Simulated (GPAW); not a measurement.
# C2 in line between two Al chains: relaxation, then transmission at several levels

How well does C2 in line between two Al chains conduct once its atoms have relaxed, and how much do cheaper levels lose?

Method: GPAW LCAO, PAW setups; relaxation of the junction within the symmetry of its start, lead ends held, in the first sound run; inputs show where later runs differ, in GPAW 26.7.0.

Most raw output is cut from this account.

**1. Starting point**

The cell holds 16 atoms: 14 Al and 2 C. Its edges and angles: a = 9.000 Å, b = 9.000 Å, c = 35.951 Å, α = 90.0°, β = 90.0°, γ = 90.0°. Regions: left lead, 7 atoms (7 Al); channel, 2 atoms (2 C); right lead, 7 atoms (7 Al). Vacuum lies along a and b. The structure is stacked along c, and the current runs across the ab planes.

Coordinates:

```cif
data_structure
_symmetry_space_group_name_H-M 'P 1'
_symmetry_Int_Tables_number 1
_cell_length_a 9.0000
_cell_length_b 9.0000
_cell_length_c 35.9508
_cell_angle_alpha 90.000
_cell_angle_beta 90.000
_cell_angle_gamma 90.000
_cell_volume 2912.01
loop_
_atom_site_label
_atom_site_type_symbol
_atom_site_fract_x
_atom_site_fract_y
_atom_site_fract_z
_atom_site_occupancy
Al1 Al 0.50000 0.50000 0.03338 1
Al2 Al 0.50000 0.50000 0.10014 1
Al3 Al 0.50000 0.50000 0.16689 1
Al4 Al 0.50000 0.50000 0.23365 1
Al5 Al 0.50000 0.50000 0.30041 1
Al6 Al 0.50000 0.50000 0.36717 1
Al7 Al 0.50000 0.50000 0.43393 1
C8 C 0.50000 0.50000 0.48275 1
C9 C 0.50000 0.50000 0.51725 1
Al10 Al 0.50000 0.50000 0.56607 1
Al11 Al 0.50000 0.50000 0.63283 1
Al12 Al 0.50000 0.50000 0.69959 1
Al13 Al 0.50000 0.50000 0.76635 1
Al14 Al 0.50000 0.50000 0.83311 1
Al15 Al 0.50000 0.50000 0.89986 1
Al16 Al 0.50000 0.50000 0.96662 1
```

**2. Relaxing the atoms**

Transmission follows bond lengths closely, so the atoms between the held lead ends are relaxed first, within whatever symmetry the start has.

run.py reads:

```python
import json
from ase import Atoms
from ase.constraints import FixAtoms
from ase.optimize import BFGS
from gpaw import GPAW, FermiDirac

device = Atoms(
    ['Al', 'Al', 'Al', 'Al', 'Al', 'Al', 'Al', 'C', 'C', 'Al', 'Al', 'Al', 'Al', 'Al', 'Al', 'Al'],
    positions=[
        [4.50000, 4.50000, 1.20000],
        [4.50000, 4.50000, 3.60000],
        [4.50000, 4.50000, 6.00000],
        [4.50000, 4.50000, 8.40000],
        [4.50000, 4.50000, 10.80000],
        [4.50000, 4.50000, 13.20000],
        [4.50000, 4.50000, 15.60000],
        [4.50000, 4.50000, 17.35540],
        [4.50000, 4.50000, 18.59540],
        [4.50000, 4.50000, 20.35080],
        [4.50000, 4.50000, 22.75080],
        [4.50000, 4.50000, 25.15080],
        [4.50000, 4.50000, 27.55080],
        [4.50000, 4.50000, 29.95080],
        [4.50000, 4.50000, 32.35080],
        [4.50000, 4.50000, 34.75080]],
    cell=[[9.0, 0.0, 0.0], [0.0, 9.0, 0.0], [0.0, 0.0, 35.9508]],
    pbc=True)

device.set_constraint(FixAtoms([0, 1, 2, 3, 4, 5, 10, 11, 12, 13, 14, 15]))
device.calc = GPAW(mode='lcao', basis='dzp', xc='PBE', h=0.18,
                   kpts={'size': (1, 1, 2), 'gamma': True},
                   symmetry={'tolerance': 1e-3, 'extra_ids': [1, 1, 1, 1, 1, 1, 0, 0, 0, 0, 1, 1, 1, 1, 1, 1]},
                   occupations=FermiDirac(0.1), maxiter=250,
                   mixer=dict(beta=0.1, nmaxold=8, weight=100.0),
                   convergence=dict(density=0.0001), txt='relax.txt')
path = []
opt = BFGS(device, maxstep=0.15)
opt.attach(lambda: path.append((device.get_potential_energy(), device.positions.tolist(), device.get_forces().tolist())))
relaxed = bool(opt.run(fmax=0.05, steps=50))
json.dump(dict(relaxed=relaxed, path=path, positions=device.positions.tolist(), moments=device.get_magnetic_moments().tolist(),
               forces=device.get_forces(apply_constraint=False).tolist()), open('result.json', 'w'))
```

Launch:

```bash
OMP_NUM_THREADS=1 OPENBLAS_NUM_THREADS=1 python run.py
```

Elapsed: 4.9 min, on 1 thread of Arm Neoverse V1, shared host; peak memory 1.6 GiB.

Step by step:

```csv
step,energy less that of the first step (eV),largest force (eV/Å)
1,0.0000,2.7525
2,-0.1579,1.3087
3,-0.1851,2.4087
4,-0.2220,0.1846
5,-0.2228,0.0144
```

The atoms that moved most (Å):

| atom | dx | dy | dz | length |
| --- | --- | --- | --- | --- |
| Al10 | 0.000 | 0.000 | 0.083 | 0.083 |
| Al7 | 0.000 | 0.000 | -0.083 | 0.083 |
| C8 | 0.000 | 0.000 | -0.008 | 0.008 |
| C9 | 0.000 | 0.000 | 0.008 | 0.008 |

The relaxed structure:

```cif
data_structure
_symmetry_space_group_name_H-M 'P 1'
_symmetry_Int_Tables_number 1
_cell_length_a 9.0000
_cell_length_b 9.0000
_cell_length_c 35.9508
_cell_angle_alpha 90.000
_cell_angle_beta 90.000
_cell_angle_gamma 90.000
_cell_volume 2912.01
loop_
_atom_site_label
_atom_site_type_symbol
_atom_site_fract_x
_atom_site_fract_y
_atom_site_fract_z
_atom_site_occupancy
Al1 Al 0.50000 0.50000 0.03338 1
Al2 Al 0.50000 0.50000 0.10014 1
Al3 Al 0.50000 0.50000 0.16689 1
Al4 Al 0.50000 0.50000 0.23365 1
Al5 Al 0.50000 0.50000 0.30041 1
Al6 Al 0.50000 0.50000 0.36717 1
Al7 Al 0.50000 0.50000 0.43161 1
C8 C 0.50000 0.50000 0.48252 1
C9 C 0.50000 0.50000 0.51748 1
Al10 Al 0.50000 0.50000 0.56839 1
Al11 Al 0.50000 0.50000 0.63283 1
Al12 Al 0.50000 0.50000 0.69959 1
Al13 Al 0.50000 0.50000 0.76635 1
Al14 Al 0.50000 0.50000 0.83311 1
Al15 Al 0.50000 0.50000 0.89986 1
Al16 Al 0.50000 0.50000 0.96662 1
```

The relaxation lowered the energy of the cell by 0.223 eV (energies extrapolated to zero smearing; the optimiser's log prints free energies). The largest force left on a free atom is 0.014 eV/Å.

**3. GPAW, dzp**

Localised orbitals split the wire into layers that couple to their neighbours alone, which is what the Green's function method needs; double zeta with polarisation is the usual level for numbers.

This step: GPAW LCAO, PAW setups; Landauer transmission from Green's functions with principal layers (ASE), zero bias (GPAW 26.7.0).

run.py reads:

```python
import json
import numpy as np
from ase import Atoms
from ase.transport.calculators import TransportCalculator
from gpaw import GPAW, FermiDirac
from gpaw.lcao.tools import get_lcao_hamiltonian
from scipy.linalg import eigh

# The junction with lead layers at both ends, along the third cell vector
device = Atoms(
    ['Al', 'Al', 'Al', 'Al', 'Al', 'Al', 'Al', 'C', 'C', 'Al', 'Al', 'Al', 'Al', 'Al', 'Al', 'Al'],
    positions=[
        [4.50000, 4.50000, 1.20000],
        [4.50000, 4.50000, 3.60000],
        [4.50000, 4.50000, 6.00000],
        [4.50000, 4.50000, 8.40000],
        [4.50000, 4.50000, 10.80000],
        [4.50000, 4.50000, 13.20000],
        [4.50000, 4.50000, 15.51686],
        [4.50000, 4.50000, 17.34698],
        [4.50000, 4.50000, 18.60382],
        [4.50000, 4.50000, 20.43394],
        [4.50000, 4.50000, 22.75080],
        [4.50000, 4.50000, 25.15080],
        [4.50000, 4.50000, 27.55080],
        [4.50000, 4.50000, 29.95080],
        [4.50000, 4.50000, 32.35080],
        [4.50000, 4.50000, 34.75080]],
    cell=[[9.0, 0.0, 0.0], [0.0, 9.0, 0.0], [0.0, 0.0, 35.9508]],
    pbc=True)

# One principal layer of the lead: the first 4 atoms of the device
lead = Atoms(
    ['Al', 'Al', 'Al', 'Al'],
    positions=[
        [4.50000, 4.50000, 1.20000],
        [4.50000, 4.50000, 3.60000],
        [4.50000, 4.50000, 6.00000],
        [4.50000, 4.50000, 8.40000]],
    cell=[[9.0, 0.0, 0.0], [0.0, 9.0, 0.0], [0.0, 0.0, 9.6]],
    pbc=True)

settings = dict(mode='lcao', basis='dzp', xc='PBE', h=0.2,
                occupations=FermiDirac(0.1), maxiter=250,
                mixer=dict(beta=0.1, nmaxold=8, weight=100.0),
                convergence=dict(density=0.0001))
energies = np.arange(-2, 2 + 1e-9, 0.025)
eta = 0.0001
n1, n2 = 1, 1
# k and -k transmit alike, so half of the mesh across the current serves
mesh = [(i, j) for i in range(n1) for j in range(n2) if (i, j) <= (-i % n1, -j % n2)]
weights = np.array([1 if (i, j) == (-i % n1, -j % n2) else 2 for i, j in mesh]) / (n1 * n2)

# [... helper functions left out ...]
fermi_lead = ground_state(lead, (1, 1, 12), 'lead.txt')
fermi_device = ground_state(device, (1, 1, 2), 'device.txt')
# [... loop over the mesh left out, but for ...]
        # Shift the lead onto the potential of the device's first layer
        shift = ((H[:, 0, 0] - H0[:, 0, 0]) / S0[0, 0]).real.mean()
# [...]
kT = 8.617333e-5 * 300
bias = [0.1, 0.2, 0.5, 1.0, 1.5, 2.0]
# [... integrals and printing left out ...]
```

Run time: 68 s. Hardware: 1 thread; peak memory 1.1 GiB.

This step gave:

- conductance: 1.622 G₀
- largest coupling past the next principal layer: 1.42e-15 eV
- largest misfit of the first principal layer: 0.02596 eV
- shift that aligns the lead: -0.003981 eV
- basis functions of the junction: 208
- basis functions of a principal layer: 52
- transmission at the Fermi level (one spin): 1.630
- open channels of the lead at the Fermi level (one spin): 2

One spin. The transmission, zone mean by energy, zero at the Fermi level:

```
energy (eV)  transmission, zone mean
     -2.000                   0.0230
     -1.900                   0.0202
     -1.800                   0.0173
     -1.700                   0.0143
     -1.600                   0.0112
     -1.500                  0.00778
     -1.400                  0.00407
     -1.300                   5.0e-8
     -1.200                  2.6e-11
     -1.100                  4.5e-12
     -1.000                  2.1e-12
     -0.900                  1.5e-12
     -0.800                  1.4e-12
     -0.700                  1.3e-12
     -0.600                  1.2e-12
     -0.500                  4.1e-12
     -0.400                    0.121
     -0.300                     1.41
     -0.200                     1.53
     -0.100                     1.62
     -0.025                     1.63
      0.000                     1.63
      0.100                     1.58
      0.200                     1.49
      0.300                     1.41
      0.400                     1.36
      0.500                     1.33
      0.600                     1.33
      0.700                     1.35
      0.800                     1.39
      0.900                     1.43
      1.000                     1.53
      1.100                     1.61
      1.200                     1.68
      1.300                     1.75
      1.400                     1.81
      1.500                     1.86
      1.600                     1.91
      1.700                     1.95
      1.800                     1.99
      1.900                     2.02
      2.000                     2.04
```

Crossings of the lead's bands, unfolded to its shortest repeat. Table of open channels, zone mean by energy, zero at the Fermi level:

energy (eV), open channels, zone mean and a bar:
```
   -2.000       1.00 ##########
   -1.900       1.00 ##########
   -1.800       1.00 ##########
   -1.700       1.00 ##########
   -1.600       1.00 ##########
   -1.500       1.00 ##########
   -1.400       1.00 ##########
   -1.300       0.00 
   -1.200       0.00 
   -1.100       0.00 
   -1.000       0.00 
   -0.900       0.00 
   -0.800       0.00 
   -0.700       0.00 
   -0.600       0.00 
   -0.500       0.00 
   -0.400       2.00 ####################
   -0.300       2.00 ####################
   -0.200       2.00 ####################
   -0.100       2.00 ####################
    0.000       2.00 ####################
    0.100       2.00 ####################
    0.200       2.00 ####################
    0.300       2.00 ####################
    0.400       2.00 ####################
    0.500       2.00 ####################
    0.600       2.00 ####################
    0.700       2.00 ####################
    0.800       2.00 ####################
    0.900       2.00 ####################
    1.000       3.00 ##############################
    1.100       3.00 ##############################
    1.200       3.00 ##############################
    1.300       3.00 ##############################
    1.400       3.00 ##############################
    1.500       3.00 ##############################
    1.600       3.00 ##############################
    1.700       3.00 ##############################
    1.800       3.00 ##############################
    1.900       3.00 ##############################
    2.000       3.00 ##############################
```

Not self-consistent under bias; the bias window is split evenly. The current through one cell, from the zero-bias transmission by bias:

```csv
bias (V),"current through one cell, from the zero-bias transmission (μA)"
0.100,12.5
0.200,25.0
0.500,60.5
1.000,101
1.500,127
2.000,155
```

The transmission of the three most open eigenchannels by energy, zero at the Fermi level:

| energy (eV) | channel 1 | channel 2 | channel 3 |
| --- | --- | --- | --- |
| -2.000 | 0.0230 | 1.4e-12 | 0 |
| -1.900 | 0.0202 | 1.4e-12 | 0 |
| -1.800 | 0.0173 | 1.3e-12 | 0 |
| -1.700 | 0.0143 | 1.3e-12 | 0 |
| -1.600 | 0.0112 | 1.3e-12 | 0 |
| -1.500 | 0.00778 | 1.3e-12 | 0 |
| -1.400 | 0.00407 | 1.3e-12 | 0 |
| -1.300 | 5.0e-8 | 1.3e-12 | 0 |
| -1.200 | 2.5e-11 | 1.2e-12 | 0 |
| -1.100 | 3.3e-12 | 1.2e-12 | 0 |
| -1.000 | 1.2e-12 | 0 | 0 |
| -0.900 | 1.2e-12 | 0 | 0 |
| -0.800 | 1.2e-12 | 0 | 0 |
| -0.700 | 1.1e-12 | 0 | 0 |
| -0.600 | 1.1e-12 | 0 | 0 |
| -0.500 | 1.5e-12 | 1.5e-12 | 1.1e-12 |
| -0.400 | 0.0605 | 0.0605 | 1.1e-12 |
| -0.300 | 0.706 | 0.706 | 1.1e-12 |
| -0.200 | 0.763 | 0.763 | 1.0e-12 |
| -0.100 | 0.808 | 0.808 | 1.0e-12 |
| 0.000 | 0.815 | 0.815 | 1.0e-12 |
| 0.100 | 0.788 | 0.788 | 0 |
| 0.200 | 0.745 | 0.745 | 0 |
| 0.300 | 0.705 | 0.705 | 0 |
| 0.400 | 0.678 | 0.678 | 0 |
| 0.500 | 0.666 | 0.666 | 0 |
| 0.600 | 0.666 | 0.666 | 2.8e-12 |
| 0.700 | 0.676 | 0.676 | 1.1e-11 |
| 0.800 | 0.693 | 0.693 | 8.9e-11 |
| 0.900 | 0.715 | 0.715 | 1.1e-8 |
| 1.000 | 0.740 | 0.740 | 0.0476 |
| 1.100 | 0.768 | 0.768 | 0.0742 |
| 1.200 | 0.797 | 0.797 | 0.0863 |
| 1.300 | 0.827 | 0.827 | 0.0920 |
| 1.400 | 0.856 | 0.856 | 0.0944 |
| 1.500 | 0.883 | 0.883 | 0.0951 |
| 1.600 | 0.908 | 0.908 | 0.0948 |
| 1.700 | 0.930 | 0.930 | 0.0940 |
| 1.800 | 0.948 | 0.948 | 0.0928 |
| 1.900 | 0.964 | 0.964 | 0.0914 |
| 2.000 | 0.976 | 0.976 | 0.0899 |

Couplings past the next layer reach 1.4e-15 eV, small enough to drop; the matrix elements of the cell's first layer differ from the bulk lead's by up to 0.026 eV. That layer keeps its own values in the calculation, and only beyond it is the lead taken as perfect. The Fermi levels of lead and junction count from different zeros of potential, one for each periodic cell; with both set to zero, the small remaining shift is what aligns them. By hand: G = 1.622 × 77.48 μS = 126 μS, a resistance of 7.96 kΩ; at 0.1 V a linear junction would pass 12.6 μA, and the integral over the bias window gives 12.5 μA.

**4. Single-zeta polarised basis**

One radial function a shell plus polarisation makes the matrices smaller; the question is what that costs.

Edit run.py of step 3 so:

```diff
@@ -42,3 +42,3 @@
 
-settings = dict(mode='lcao', basis='dzp', xc='PBE', h=0.2,
+settings = dict(mode='lcao', basis='szp(dzp)', xc='PBE', h=0.2,
                 occupations=FermiDirac(0.1), maxiter=250,
```

The job ended after 54 s (1 thread; peak memory 1.1 GiB).

Numbers from this step:

| Property | Result |
| --- | --- |
| conductance | 1.608 G₀ |
| largest coupling past the next principal layer | 1.49e-15 eV |
| largest misfit of the first principal layer | 0.02752 eV |
| shift that aligns the lead | -0.004737 eV |
| basis functions of the junction | 144 |
| basis functions of a principal layer | 36 |
| transmission at the Fermi level (one spin) | 1.617 |

One spin. The transmission, zone mean by energy, zero at the Fermi level:

energy (eV), transmission, zone mean and a bar:
```
   -2.000       0.02 
   -1.900       0.01 
   -1.800       0.01 
   -1.700       0.01 
   -1.600       0.01 
   -1.500       0.00 
   -1.400       0.00 
   -1.300       0.00 
   -1.200       0.00 
   -1.100       0.00 
   -1.000       0.00 
   -0.900       0.00 
   -0.800       0.00 
   -0.700       0.00 
   -0.600       0.00 
   -0.500       0.00 
   -0.400       0.00 
   -0.300       1.40 ####################
   -0.200       1.50 ######################
   -0.100       1.60 #######################
   -0.025       1.62 #######################
    0.000       1.62 #######################
    0.100       1.56 #######################
    0.200       1.47 #####################
    0.300       1.39 ####################
    0.400       1.34 ###################
    0.500       1.33 ###################
    0.600       1.34 ###################
    0.700       1.37 ####################
    0.800       1.44 #####################
    0.900       1.53 ######################
    1.000       1.61 #######################
    1.100       1.68 ########################
    1.200       1.75 #########################
    1.300       1.81 ##########################
    1.400       1.87 ###########################
    1.500       1.93 ############################
    1.600       1.97 #############################
    1.700       2.01 #############################
    1.800       2.04 ##############################
    1.900       2.06 ##############################
    2.000       2.07 ##############################
```

Crossings of the lead's bands, unfolded to its shortest repeat. Table of open channels, zone mean by energy, zero at the Fermi level:

```
energy (eV)  open channels, zone mean
     -2.000                         1
     -1.800                         1
     -1.600                         1
     -1.400                         1
     -1.200                         0
     -1.000                         0
     -0.800                         0
     -0.600                         0
     -0.400                         0
     -0.200                         2
      0.000                         2
      0.200                         2
      0.400                         2
      0.600                         2
      0.800                         3
      1.000                         3
      1.200                         3
      1.400                         3
      1.600                         3
      1.800                         3
      2.000                         3
```

Not self-consistent under bias; the bias window is split evenly. Table of current through one cell, from the zero-bias transmission by bias:

```csv
bias (V),"current through one cell, from the zero-bias transmission (μA)"
0.100,12.4
0.200,24.7
0.500,59.7
1.000,96.8
1.500,123
2.000,152
```

Transmission of the three most open eigenchannels against energy, zero at the Fermi level:

| energy (eV) | channel 1 | channel 2 | channel 3 |
| --- | --- | --- | --- |
| -2.000 | 0.0173 | 0 | 0 |
| -1.900 | 0.0149 | 0 | 0 |
| -1.800 | 0.0124 | 0 | 0 |
| -1.700 | 0.00971 | 0 | 0 |
| -1.600 | 0.00683 | 0 | 0 |
| -1.500 | 0.00369 | 0 | 0 |
| -1.400 | 2.3e-4 | 0 | 0 |
| -1.300 | 2.7e-11 | 0 | 0 |
| -1.200 | 3.4e-12 | 0 | 0 |
| -1.100 | 0 | 0 | 0 |
| -1.000 | 0 | 0 | 0 |
| -0.900 | 0 | 0 | 0 |
| -0.800 | 0 | 0 | 0 |
| -0.700 | 0 | 0 | 0 |
| -0.600 | 0 | 0 | 0 |
| -0.500 | 0 | 0 | 0 |
| -0.400 | 1.4e-9 | 1.4e-9 | 0 |
| -0.300 | 0.701 | 0.701 | 0 |
| -0.200 | 0.751 | 0.751 | 0 |
| -0.100 | 0.799 | 0.799 | 0 |
| 0.000 | 0.809 | 0.809 | 0 |
| 0.100 | 0.779 | 0.779 | 0 |
| 0.200 | 0.734 | 0.734 | 0 |
| 0.300 | 0.695 | 0.695 | 0 |
| 0.400 | 0.671 | 0.671 | 1.4e-12 |
| 0.500 | 0.663 | 0.663 | 5.3e-12 |
| 0.600 | 0.668 | 0.668 | 3.6e-11 |
| 0.700 | 0.683 | 0.683 | 1.1e-9 |
| 0.800 | 0.705 | 0.705 | 0.0323 |
| 0.900 | 0.733 | 0.733 | 0.0646 |
| 1.000 | 0.764 | 0.764 | 0.0782 |
| 1.100 | 0.797 | 0.797 | 0.0844 |
| 1.200 | 0.831 | 0.831 | 0.0871 |
| 1.300 | 0.863 | 0.863 | 0.0882 |
| 1.400 | 0.893 | 0.893 | 0.0884 |
| 1.500 | 0.920 | 0.920 | 0.0882 |
| 1.600 | 0.942 | 0.942 | 0.0877 |
| 1.700 | 0.961 | 0.961 | 0.0872 |
| 1.800 | 0.975 | 0.975 | 0.0866 |
| 1.900 | 0.986 | 0.986 | 0.0859 |
| 2.000 | 0.993 | 0.993 | 0.0853 |

The conductance, 1.61 G₀, lies 0.9 % below that of the dzp run.

**5. Minimal basis**

One function for each valence shell of the setup, as for a first survey of a large system.

Edit run.py of step 4 so:

```diff
@@ -42,3 +42,3 @@
 
-settings = dict(mode='lcao', basis='szp(dzp)', xc='PBE', h=0.2,
+settings = dict(mode='lcao', basis='sz(dzp)', xc='PBE', h=0.2,
                 occupations=FermiDirac(0.1), maxiter=250,
```

The job ended after 33 s (1 thread; peak memory 1 GiB).

Numbers from this step:

```
conductance                                    : 1.626 G₀
largest coupling past the next principal layer : 9.58e-16 eV
largest misfit of the first principal layer    : 0.03655 eV
shift that aligns the lead                     : -0.005978 eV
basis functions of the junction                : 64
basis functions of a principal layer           : 16
transmission at the Fermi level (one spin)     : 1.635
```

One spin. The transmission, zone mean by energy, zero at the Fermi level:

```
energy (eV)  transmission, zone mean
     -2.000                  0.00642
     -1.800                  0.00162
     -1.600                  6.1e-12
     -1.400                        0
     -1.200                        0
     -1.000                        0
     -0.800                        0
     -0.600                        0
     -0.400                    0.875
     -0.200                     1.53
     -0.025                     1.64
      0.000                     1.63
      0.200                     1.48
      0.400                     1.34
      0.600                     1.30
      0.800                     1.41
      1.000                     1.51
      1.200                     1.62
      1.400                     1.73
      1.600                     1.82
      1.800                     1.89
      2.000                     1.94
```

The conductance, 1.63 G₀, lies 0.3 % above that of the dzp run.

(Part 1 of 2 ends here.)

[Logs are printed without paths, hosts, clocks, repeated set-up lines and the standing remarks that a program may print on its own settings, such as how far it seeks lower states.]

[Hosts, paths, dates, database ids (printed as entryN), source tags and the programs' standing remarks are cut or masked in the printed files.]
